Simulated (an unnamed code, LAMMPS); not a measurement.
# Which site? a vacancy of O in glassy 67P2O5-33MgO (mol %) (80 atoms), part 2 of 3

Aim: make a vacancy of O at several sites of glassy 67P2O5-33MgO (mol %) (80 atoms), relax each, and compare their energies.

unnamed code; Kohn-Sham DFT, LDA, PAW (set soft_2), plane waves.

The cell: 20 P, 5 Mg and 55 O. The quench rate of 25 K/ps far exceeds what a furnace or splat quench reaches. The network of bonds at the start is that of the classical potential that made the cell. Sampling is at Γ alone, for a cell whose shortest periodic width is 11 Å.

So far. Step 2 (Single point at the start): The r.m.s. force at the start is 1.6 eV/Å. Step 3 (Relaxation): The relaxation converged after 22 steps, 11.9 eV below its start, with a largest force component of 0.030 eV/Å.

## Step 4: Single point at the relaxed geometry

The electronic structure is read at the final geometry, in a run of its own.

input.yaml reads:

```yaml
crystal:
  lattice:
    - [10.7052, 0.0, 0.0]
    - [0.0, 10.7052, 0.0]
    - [0.0, 0.0, 10.7052]
  atoms:
    - { symbol: P, position: [0.12807, 0.73649, 0.05871] }
    - { symbol: P, position: [0.06261, 0.20215, 0.72118] }
    - { symbol: P, position: [0.69591, 0.17696, 0.9336] }
    - { symbol: P, position: [0.6209, 0.42632, 0.50425] }
    - { symbol: P, position: [0.36428, 0.76291, 0.67152] }
    - { symbol: P, position: [0.60383, 0.18968, 0.66636] }
    [... 68 atom lines left out ...]
    - { symbol: O, position: [0.25588, 0.69253, 0.1078] }
    - { symbol: O, position: [0.3665, 0.66257, 0.7934] }
    - { symbol: O, position: [0.45346, 0.61251, 0.00269] }
    - { symbol: O, position: [0.12757, 0.30094, 0.63046] }
    - { symbol: O, position: [0.75558, 0.27228, 0.01125] }
    - { symbol: O, position: [0.23989, 0.83476, 0.69479] }
kpoints:
  mp_grid: { grid: [1, 1, 1] }
hamiltonian:
  xc: lda
scf:
  occupations: { method: fermi_dirac, width: 0.025 }
output:
  forces: true
  stress: true
  populations: true
  dos:
    method: { smearing: { sigma: 0.08 } }
    de: 0.1
    projected: { site_lists: { Mg: [Mg], O: [O], P: [P] } }
  eigenvalues: true
  write_density: true
  write_potential: true
  volumetric_format: npy
```

The run is started by

```
$ dft run input.yaml --threads 4 --pin off --max-ram 8192MiB --backend cpu --events-out ev --progress --plain --runs-dir out
```

Numbers of over 12 decimals in the logs are rounded to 6 here.

What it wrote:

```text
[...]
Crystal: 80 atoms, lattice volume = 1226.830 Å³
Basis set: ecut = 420 eV, 23871 PW (Γ)
Bands: 320, of which v1, the nominal top of the filled ones, is band 240 counted from 1 (239 counted from 0)
Symmetry: 1 space group operations
[...]
k-points: 1
[...]
SCF iter   1: F=—  HF=-54600.685084 eV  |F-HF|=—  |Δ(HF+E_count)|=         —  Δρ=1.15e-2  dr2=1.49e0  ethr=1.77e-3  ⟨swp⟩=7.0  Hψ=1638  notcnv=0  defer=72
[...]
SCF iter  11: F=-54600.231034 eV  HF=-54600.231034 eV  |F-HF|=4.97e-9  |Δ(HF+E_count)|=   1.57e-7  Δρ=1.71e-6  dr2=3.46e-8  ethr=2.08e-11  ⟨swp⟩=25.0  Hψ=3204  notcnv=0
SCF 1 converged in 11 iterations: F = -54600.231034 eV  dr2 = 3.46e-8
[...]
SCF converged after 11 iterations
Free energy (F): -54600.231034 eV
[...]
Internal energy: -54600.231034 eV  (E = F + TS)
E sigma→0 (E₀):  -54600.231034 eV
Fermi energy:    3.475626 eV
[...]
--- Forces (eV/Å), atoms counted from 1 ---
  atom   1  P      0.01538353    -0.02217473     0.01033449
  atom   2  P      0.01148638     0.00085759     0.00516083
  atom   3  P      0.00558383     0.02004426    -0.02375862
  atom   4  P      0.01541144    -0.01262787     0.01443399
  atom   5  P     -0.00927319    -0.00259049    -0.00791471
  atom   6  P     -0.01083938    -0.00536922     0.00441321
  atom   7  P     -0.03196143     0.00491160    -0.00626274
  atom   8  P     -0.01066166     0.01721816     0.02533637
  atom   9  P      0.00347781    -0.00761493     0.00817547
  atom  10  P      0.01547685     0.00127989     0.00042406
  atom  11  P      0.02074838    -0.00567235    -0.00020124
  atom  12  P     -0.01342135     0.00731050    -0.00209156
  atom  13  P     -0.00420785    -0.00257524     0.00582901
  atom  14  P     -0.01525160    -0.00675012     0.00750101
[...]
atom  79  O     -0.00220514    -0.00384393     0.00860027
  atom  80  O      0.00341445    -0.00279997     0.00634072
  max |Σ_I F_I| component: 1.56e-4 eV/Å
--- Stress (GPa, compression-positive) ---
       -3.140028      -0.238928       1.219597
       -0.238929      -3.634585      -0.973625
        1.219596      -0.973625      -4.458377
  P = ⅓ Tr σ = -3.7443 GPa (-37.443 kbar)
--- Band table (eV) ---
[...]
--- Löwdin populations: 80 sites ---
  site symbol       q [e]
     0      P      2.7737
     1      P      2.8601
     2      P      2.7879
[...]
79      O      6.9949
  spilling = 0.017309 (of n_electrons = 480.000000)
```

Wall time 18 s (4 threads of Arm Neoverse V1, shared host); peak memory 1.3 GiB.

Read from the output:

- free energy: -54600.2310 eV
- free energy per atom: -682.5029 eV/atom
- SCF cycles: 11
- pressure: -3.744 GPa
- r.m.s. force component: 0.00819 eV/Å
- longest force: 0.03294 eV/Å
- Fermi energy: 3.476 eV
- gap (highest filled to lowest empty level): 3.819 eV
- spilling of the projection: 0.01731

States in the cell by windows of 1 eV, zero at the Fermi level; the larger projections on atomic orbitals stand beside the total:

```csv
from (eV),to (eV),total,O p,P p,O s
-18,-16,0.0,0.0,0.0,0.0
-16,-15,6.8,3.9,0.9,0.9
-15,-14,5.1,3.0,0.8,0.6
-14,-13,6.9,4.2,1.2,0.7
-13,-12,11.5,7.5,2.4,0.7
-12,-11,14.4,9.8,3.4,0.5
-11,-10,3.3,2.2,0.7,0.2
-10,-9,8.5,5.9,1.1,0.9
-9,-8,24.0,17.5,2.3,2.9
-8,-7,44.3,35.4,3.4,3.8
-7,-6,41.7,35.9,2.3,2.2
-6,-5,43.3,38.4,1.9,1.7
-5,-4,49.6,45.6,1.6,1.0
-4,-3,45.3,42.4,1.5,0.3
-3,-2,23.3,22.1,0.6,0.1
-2,-1,2.0,1.9,0.0,0.0
-1,1,0.0,0.0,0.0,0.0
1,2,2.0,0.1,0.1,0.5
2,3,2.1,0.3,0.3,0.4
3,4,12.6,1.7,2.6,2.1
4,5,30.5,4.6,10.2,3.2
```

The curve was stored every 0.10 eV, coarse against its broadening of 0.08 eV, so these counts are rough.

Between -26 and -18 eV lie 110 more states.

The stored curve holds about 440 of the 480 electrons; the rest, give or take the few that broadening carries across the Fermi level, lie in deeper levels below its range.

The levels nearest the highest filled one (over half full), pooled over k-points and spins:

```csv
level less the highest filled one (eV),occupation
-0.402,2
-0.378,2
-0.301,2
-0.162,2
-0.151,2
0,2
3.82,0
4.80,0
5.02,0
5.25,0
5.36,0
5.45,0
```

Valence density in the bc plane at fractional x = 0.145, with atoms of P and Mg and O within 0.2 Å of it. It is the smooth field of the valence electrons, not physical close to the nuclei.

Ten steps, logarithmic in the rise over the least value, from '0' (0 e/Å³) to '9' (19 e/Å³), each cell a mean:
```
110112333213321000001356531001
100000122223210000001367742111
100000012332100000000246532454
211111112221000000000122213898
234542112110000000000000002797
247764211100000000000000011232
146764222210000000000000111000
023432235542000000000001111000
001111247763100000000001110000
000000136652100000000034310000
000000123432100000000279820000
000001122222210011221389820000
000012333123211124654234312210
000023443333211136775211135541
100013332221110135664201257763
100001111000000112332000246653
210000000000011111000000124443
332100000000012210000000012323
454200000000011110000001223333
443210000000000000000112343323
222112211000000000012223443211
111235642100000000122223332100
011247764222110000122212211000
111246654323211000012334321000
```
Columns run along b (10.7 Å), rows up along c (10.7 Å). Atoms in or near the plane, at fractional coordinates: P at (0.74, 0.06), P at (0.33, 0.97), Mg at (0.94, 0.83), Mg at (0.78, 0.53), O at (0.78, 0.93), O at (0.62, 0.42), O at (0.20, 0.05), O at (0.89, 0.38), O at (0.10, 0.75), O at (0.30, 0.63).

Electrostatic potential energy in the bc plane at fractional x = 0.145, with atoms of P and Mg and O within 0.2 Å of it. With pseudopotentials it is smooth inside the atoms' cores, unlike the true potential.

Ten even steps from '0' (-57 eV) to '9' (9 eV), each cell a mean:
```
999998873000689999998743489999
999999985103799999999831279888
899999988767899999999964588545
689999998899999999999999986101
787679999999999999999999986202
873137788999999999999999998767
974247778999999999999999999989
998888875579999999999999999999
999999962148999999999988899999
999999984358999999999865689999
999999986457999999998610168999
999999972004899999998610068999
999999861003799997457865688999
999998775336899984115988875579
999999888888999986347999951148
899999999999999999889999962248
789999999999999999999999987434
578999999999999999999999986200
557999999999999999999999987423
767999999999999999999888877777
888889999999999999987656768888
988875468999999999985102689999
988761037777899999973000589999
998873245113799999986213789999
```
Columns run along b (10.7 Å; values clipped at the 3rd and 97th percentile), rows up along c (10.7 Å). Atoms in or near the plane, at fractional coordinates: P at (0.74, 0.06), P at (0.33, 0.97), Mg at (0.94, 0.83), Mg at (0.78, 0.53), O at (0.78, 0.93), O at (0.62, 0.42), O at (0.20, 0.05), O at (0.89, 0.38), O at (0.10, 0.75), O at (0.30, 0.63).

The highest filled and lowest empty levels differ by 3.82 eV (at Γ alone); a local or semilocal functional tends to put such gaps too low. In a disordered cell it changes from sample to sample, and tail or defect levels can set it.

## Step 5: Vacancy of O, site O53

The site has 1 bonded neighbour (P) at 1.45 Å on average, by cutoffs that count no bonds between two metal atoms or like ions. The change is made in the relaxed cell and the atoms are relaxed again, with spin allowed.

input.yaml reads:

```yaml
crystal:
  lattice:
    - [10.7052, 0.0, 0.0]
    - [0.0, 10.7052, 0.0]
    - [0.0, 0.0, 10.7052]
  atoms:
    [... atom lines 1 to 49 left out ...]
    - { symbol: O, position: [0.01689, 0.39595, 0.04462] }
    - { symbol: O, position: [0.01691, 0.42745, 0.47335] }
    - { symbol: O, position: [0.75876, 0.85691, 0.56061] }
    - { symbol: O, position: [0.13652, 0.20233, 0.0469] }
    - { symbol: O, position: [0.47237, 0.16316, 0.67634] }
    - { symbol: O, position: [0.98258, 0.7994, 0.61926] }
    - { symbol: O, position: [0.14495, 0.89341, 0.37741] }
    [... atom lines 57 to 79 left out ...]
magnetization:
  spin_polarized: true
kpoints:
  mp_grid: { grid: [1, 1, 1] }
hamiltonian:
  xc: lda
scf:
  occupations: { method: fermi_dirac, width: 0.025 }
  lower_state_search: "off"
output:
  forces: true
  eigenvalues: true
relax:
  f_tol: 0.05
  max_steps: 90
```

What it wrote:

```text
[...]
Crystal: 79 atoms, lattice volume = 1226.830 Å³
Basis set: ecut = 420 eV, 23871 PW (Γ)
Bands: 317, of which v1, the nominal top of the filled ones, is band 237 counted from 1 (236 counted from 0)
Symmetry: 1 space group operations
[...]
k-points: 1
[...]
Starting moments: Σ|m| = 0.6 μB on 1 of 79 sites
[...]
SCF iter   1: F=—  HF=-54091.018568 eV  |F-HF|=—  |Δ(HF+E_count)|=         —  Δρ=5.23e-2 (↑5.22e-2 ↓5.23e-2)  dr2=1.41e2  dr2_m=4.67e-2  M=0.000 μB ∫|m|=0.086 μB  β_m=0.30  ethr=3.10e-3  ⟨swp⟩=7.0  Hψ=3182  notcnv=0  defer=102
[...]
spin=Collinear: Resta preconditioning applied to the charge; magnetization (m = ρ↑ − ρ↓) channel mixes plain (no charge-response kernel on spin).
SCF iter   2: F=—  HF=-54056.974664 eV  |F-HF|=—  |Δ(HF+E_count)|=    3.40e1  Δρ=2.60e-2 (↑2.60e-2 ↓2.60e-2)  dr2=3.62e1  dr2_m=2.37e-2  M=0.000 μB ∫|m|=0.069 μB  β_m=0.30  ethr=3.10e-3  ⟨swp⟩=3.0  Hψ=1152  notcnv=0  defer=152
SCF iter   3: F=—  HF=-54046.662529 eV  |F-HF|=—  |Δ(HF+E_count)|=    1.03e1  Δρ=1.42e-2 (↑1.42e-2 ↓1.42e-2)  dr2=6.55e0  dr2_m=1.20e-2  M=0.000 μB ∫|m|=0.053 μB  β_m=0.30  ethr=3.10e-3  ⟨swp⟩=4.0  Hψ=1096  notcnv=0  defer=146
[...]
SCF iter   7: F=—  HF=-54044.186676 eV  |F-HF|=—  |Δ(HF+E_count)|=   4.81e-3  Δρ=4.23e-4 (↑4.09e-4 ↓4.23e-4)  dr2=3.36e-3  dr2_m=9.28e-4  M=0.000 μB ∫|m|=0.017 μB  β_m=0.30  ethr=8.16e-6  ⟨swp⟩=3.0  Hψ=980  notcnv=0  defer=148
[...]
spin-set hold released at iteration 7 (site moments contracting): the magnetisation degrees of freedom join the quasi-Newton model from the next iteration; the mixer history was flushed
SCF iter   8: F=—  HF=-54044.187298 eV  |F-HF|=—  |Δ(HF+E_count)|=   6.22e-4  Δρ=2.95e-4 (↑2.88e-4 ↓2.95e-4)  dr2=1.81e-3  dr2_m=5.03e-4  M=0.000 μB ∫|m|=0.013 μB  β_m=0.60  ethr=7.10e-7  ⟨swp⟩=2.0  Hψ=1038  notcnv=0  defer=148
[...]
SCF iter  12: F=-54044.189306 eV  HF=-54044.189306 eV  |F-HF|=7.92e-8  |Δ(HF+E_count)|=   1.16e-5  Δρ=9.35e-6 (↑9.35e-6 ↓8.84e-6)  dr2=3.23e-6  dr2_m=8.37e-8  M=0.000 μB ∫|m|=0.000 μB  ethr=2.12e-9  ⟨swp⟩=5.0  Hψ=2400  notcnv=0
WARN: the starting moments were not kept: the SCF closed with an absolute magnetisation of 1.9e-4 μB, where they sum to 0.6 μB in size (1 site). That is at most 0.1 of that sum. Measured as dr2_m measures the in/out step, that magnetisation stands 5.1e-9 eV from none, [...]
SCF 1 converged in 12 iterations: F = -54044.189306 eV  dr2 = 3.23e-6
[...]
relax step   1: F+E_penalty+E_count = -54044.18930580 eV  Δ(F+E_penalty+E_count) = +0.000e0 eV  max|allowed force component| = 3.363e0 eV/Å  Δτ_max = 0.0000 Å  (12 SCF iters, dr2 threshold 6.25e-5 eV, accepted)
[... from here on, the SCF cycles and remarks between the steps are left out ...]
relax step   2: F+E_penalty+E_count = -54044.35754997 eV  Δ(F+E_penalty+E_count) = -1.682e-1 eV  max|allowed force component| = 2.103e0 eV/Å  Δτ_max = 0.0813 Å  (5 SCF iters, dr2 threshold 1.00e-4 eV, accepted)
relax step   3: F+E_penalty+E_count = -54044.49986161 eV  Δ(F+E_penalty+E_count) = -1.423e-1 eV  max|allowed force component| = 2.531e-1 eV/Å  Δτ_max = 0.1292 Å  (6 SCF iters, dr2 threshold 1.00e-4 eV, accepted)
relax step   4: F+E_penalty+E_count = -54044.51185435 eV  Δ(F+E_penalty+E_count) = -1.199e-2 eV  max|allowed force component| = 1.843e-1 eV/Å  Δτ_max = 0.0282 Å  (6 SCF iters, dr2 threshold 4.00e-6 eV, accepted)
relax step   5: F+E_penalty+E_count = -54044.46708120 eV  Δ(F+E_penalty+E_count) = +4.477e-2 eV  max|allowed force component| = 6.325e-1 eV/Å  Δτ_max = 0.2000 Å  (10 SCF iters, rejected (line search))
relax step   6: F+E_penalty+E_count = -54044.54033959 eV  Δ(F+E_penalty+E_count) = -2.849e-2 eV  max|allowed force component| = 1.227e-1 eV/Å  Δτ_max = 0.0933 Å  (10 SCF iters, accepted)
relax step   7: F+E_penalty+E_count = -54044.55506503 eV  Δ(F+E_penalty+E_count) = -1.473e-2 eV  max|allowed force component| = 1.801e-1 eV/Å  Δτ_max = 0.1000 Å  (7 SCF iters, dr2 threshold 6.67e-6 eV, accepted)
relax step   8: F+E_penalty+E_count = -54044.56741770 eV  Δ(F+E_penalty+E_count) = -1.235e-2 eV  max|allowed force component| = 2.147e-1 eV/Å  Δτ_max = 0.0585 Å  (6 SCF iters, dr2 threshold 1.44e-5 eV, accepted)
relax step   9: F+E_penalty+E_count = -54044.57824445 eV  Δ(F+E_penalty+E_count) = -1.083e-2 eV  max|allowed force component| = 9.336e-2 eV/Å  Δτ_max = 0.0844 Å  (5 SCF iters, dr2 threshold 4.61e-5 eV, accepted)
relax step  10: F+E_penalty+E_count = -54044.58342213 eV  Δ(F+E_penalty+E_count) = -5.178e-3 eV  max|allowed force component| = 1.336e-1 eV/Å  Δτ_max = 0.0412 Å  (9 SCF iters, accepted)
relax step  11: F+E_penalty+E_count = -54044.57606697 eV  Δ(F+E_penalty+E_count) = +7.355e-3 eV  max|allowed force component| = 2.729e-1 eV/Å  Δτ_max = 0.2000 Å  (8 SCF iters, dr2 threshold 3.38e-6 eV, rejected (line search))
relax step  12: F+E_penalty+E_count = -54044.59610096 eV  Δ(F+E_penalty+E_count) = -1.268e-2 eV  max|allowed force component| = 6.069e-2 eV/Å  Δτ_max = 0.1000 Å  (9 SCF iters, accepted)
relax step  13: F+E_penalty+E_count = -54044.60164767 eV  Δ(F+E_penalty+E_count) = -5.547e-3 eV  max|allowed force component| = 7.089e-2 eV/Å  Δτ_max = 0.0966 Å  (9 SCF iters, accepted)
relax step  14: F+E_penalty+E_count = -54044.53332950 eV  Δ(F+E_penalty+E_count) = +6.832e-2 eV  max|allowed force component| = 6.299e-1 eV/Å  Δτ_max = 0.1500 Å  (10 SCF iters, rejected (line search))
relax step  15: F+E_penalty+E_count = -54044.60752641 eV  Δ(F+E_penalty+E_count) = -5.879e-3 eV  max|allowed force component| = 4.078e-2 eV/Å  Δτ_max = 0.0750 Å  (9 SCF iters, accepted)
relax step  16: F+E_penalty+E_count = -54044.60664727 eV  Δ(F+E_penalty+E_count) = +8.791e-4 eV  max|allowed force component| = 8.586e-2 eV/Å  Δτ_max = 0.0732 Å  (8 SCF iters, rejected (line search))
relax step  17: F+E_penalty+E_count = -54044.60839036 eV  Δ(F+E_penalty+E_count) = -8.639e-4 eV  max|allowed force component| = 4.358e-2 eV/Å  Δτ_max = 0.0359 Å  (8 SCF iters, accepted)
SCF converged after 8 iterations
Magnetization: 0.0000 μB (237.0000 up, 237.0000 down)
Absolute magnetization: 0.0000 μB (∫|ρ↑−ρ↓|, with the PAW one-centre terms)
[...]
Per-site moments (μB) at R_I (Å): [(4.5685691864232606e-12, 0.602112), (2.256828451328604e-10, 0.603263), (-8.210750821782501e-11, 0.603327), (5.4581585925320485e-11, 0.608421), (9.524349487916479e-11, [...]
Free energy (F): -54044.608390 eV
[...]
Internal energy: -54044.608390 eV  (E = F + TS)
E sigma→0 (E₀):  -54044.608390 eV
Fermi energy:    3.499916 eV
[...]
Σ components = -54044.608390   (vs F -54044.608390, Δ=0.00e0)
--- Forces (eV/Å), atoms counted from 1 ---
  atom   1  P      0.01661507    -0.00522594     0.00309871
  atom   2  P     -0.01596873    -0.02816522    -0.01381098
  atom   3  P     -0.00515566    -0.01606730     0.01145255
  atom   4  P      0.00743371     0.00538490     0.00682015
[...]
atom  79  O      0.00627158    -0.00338147    -0.00150052
  max |Σ_I F_I| component: 1.83e-4 eV/Å
--- Band table (eV) ---
[...]
--- Relaxed structure (17 steps of the walk, 13 accepted, 0 SCFs on fresh bases) ---
  F+E_penalty+E_count = -54044.60839036 eV   max|allowed force component| = 4.358e-2 eV/Å
  atoms:
    - { symbol: P, position: [0.128418, 0.742315, 0.062123] }
    - { symbol: P, position: [0.046726, 0.197935, 0.722392] }
    - { symbol: P, position: [0.695439, 0.174711, 0.930534] }
    - { symbol: P, position: [0.622839, 0.423493, 0.498998] }
[...]
- { symbol: O, position: [0.236768, 0.838908, 0.695875] }
```

The job ended after 6.6 min (4 threads; peak memory 2.2 GiB).

The program notes that starting moments were not kept.

The relaxation converged after 17 steps, 0.419 eV below its start, with a largest force component of 0.044 eV/Å.

The surroundings of the place of the removed atom, after relaxation: 11 atoms, nearest first, with positions taken from that point. Atoms keep their numbers of the cell before the removal, where the removed atom was number 53.

```csv
atom,x,y,z,distance (Å),bonds
P18,-1.01,-0.94,-0.33,1.42,3
O50,-1.79,0.18,0.62,1.90,2
O43,2.12,0.42,-1.29,2.52,1
O54,-1.14,-2.21,0.85,2.62,2
O40,-2.22,-1.34,-1.26,2.89,2
O65,1.24,-2.30,1.34,2.94,2
P14,2.32,1.85,-1.16,3.19,4
P17,-2.57,0.97,1.69,3.23,4
O77,2.32,2.32,0.39,3.30,2
O75,0.16,3.06,1.48,3.40,2
P19,-0.01,-3.23,1.11,3.41,4
```

The column of bonds counts only the pairs O-P within 2.08 Å, O-Mg within 2.62 Å; other neighbours, such as metal atoms beside each other in a compound, aren't counted, and periodic images can show an atom twice.

The largest move is 0.70 Å, by O50.

## Step 6: Vacancy of O, site O38

The site has 3 bonded neighbours (Mg2P) at 1.91 Å on average. 

Input and log are left out; they have the form of those shown for this kind of step.

The job ended after 6.6 min (4 threads of Arm Neoverse V1, shared host; peak memory 2.1 GiB).

The relaxation converged after 17 steps, 1.56 eV below its start, with a largest force component of 0.021 eV/Å.

## Step 7: Vacancy of O, site O61

The site has 2 bonded neighbours (P2) at 1.59 Å on average. 

Input and log are left out; they have the form of those shown for this kind of step.

It took 15 min on 4 threads of Arm Neoverse V1, shared host; peak memory 2.2 GiB.

The relaxation converged after 37 steps, 1.83 eV below its start, with a largest force component of 0.040 eV/Å.

The surroundings of the place of the removed atom, after relaxation: 10 atoms, nearest first, with positions taken from that point. Atoms keep their numbers of the cell before the removal, where the removed atom was number 61.

```csv
atom,x,y,z,distance (Å),bonds
P19,0.41,0.22,-1.04,1.14,4
P15,-0.73,-1.08,0.53,1.41,4
O54,-0.65,1.37,-1.19,1.93,2
O65,1.72,0.98,-0.66,2.08,2
O41,-2.09,-0.34,0.55,2.19,2
O32,0.51,-0.69,-2.20,2.36,2
O57,-0.27,-1.49,1.87,2.40,2
O44,-0.92,-2.39,-0.38,2.59,2
P18,-0.52,2.75,-2.07,3.48,4
P8,3.34,0.87,-0.90,3.56,4
```

The column of bonds counts only the pairs O-P within 2.08 Å, O-Mg within 2.73 Å, P-P within 2.42 Å; other neighbours, such as metal atoms beside each other in a compound, aren't counted, and periodic images can show an atom twice.

The largest move is 1.62 Å, by O43.

## Step 8: Vacancy of O, site O70

The site has 2 bonded neighbours (MgP) at 1.74 Å on average. 

Input and log are left out; they have the form of those shown for this kind of step.

The job ended after 8 min (4 threads of Arm Neoverse V1, shared host; peak memory 2.1 GiB).

The relaxation converged after 20 steps, 1.59 eV below its start, with a largest force component of 0.033 eV/Å.

(Continued in part 3 of 3.)

[Logs are printed without paths, hosts, clocks, repeated set-up lines and the standing remarks that a program may print on its own settings, such as how far it seeks lower states.]

[Hosts, paths, dates, database ids (printed as entryN), source tags and the programs' standing remarks are cut or masked in the printed files.]
